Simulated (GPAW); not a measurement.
Entries from a set of simulations; values are calculated unless marked as measured.

## Work function of Y2CS2 MXene monolayer at several levels

The cell holds 5 atoms: 2 S, 2 Y and 1 C. Cell: a = 3.848 Å, b = 3.848 Å, c = 23.749 Å, α = 90.0°, β = 90.0°, γ = 120.0°. Vacuum lies along c.

```xyz
5
Lattice="3.8483 0.0000 0.0000 -1.9241 3.3327 0.0000 0.0000 0.0000 23.7487" Properties=species:S:1:pos:R:3
S     0.0000    2.2218    9.0000
Y     1.9241    1.1109   10.4124
C     0.0000    0.0000   11.8744
Y     0.0000    2.2218   13.3364
S     1.9241    1.1109   14.7487
```

```
method                              : GPAW, PAW setups; slab in vacuum (and 2 further levels or steps)
program                             : GPAW 26.7.0
settings of one run                 : mode pw, cutoff 500 eV, PBE, k mesh (9, 9), fermi-dirac smearing, smearing width 0.05 eV, nbands 160, dipole on, probe 6.8 Å, vac 9 Å
cost                                : 10 runs, 17 min in all on 1 thread of INTEL XEON PLATINUM 8581C at 2.30GHz (Emerald Rapids), shared host (the runs of this entry)
notes                               : The layer’s cell and atoms come from the relaxation; spin-orbit coupling and temperature are left out.
work function, upper and lower face : 6.693 and 6.702 eV
dipole along the normal             : 6.5e-4 e Å
```

With plane waves and PBE the work function is 6.69 eV on the upper face and 6.70 eV on the lower. Over the sound runs of the table the upper face's work function spans 6.612 (revPBE) to 7.047 eV (vdW-DF2).

[Logs are printed without paths, hosts, clocks, repeated set-up lines and the standing remarks that a program may print on its own settings, such as how far it seeks lower states.]

[Hosts, paths, dates, database ids (printed as entryN), source tags and the programs' standing remarks are cut or masked in the printed files.]
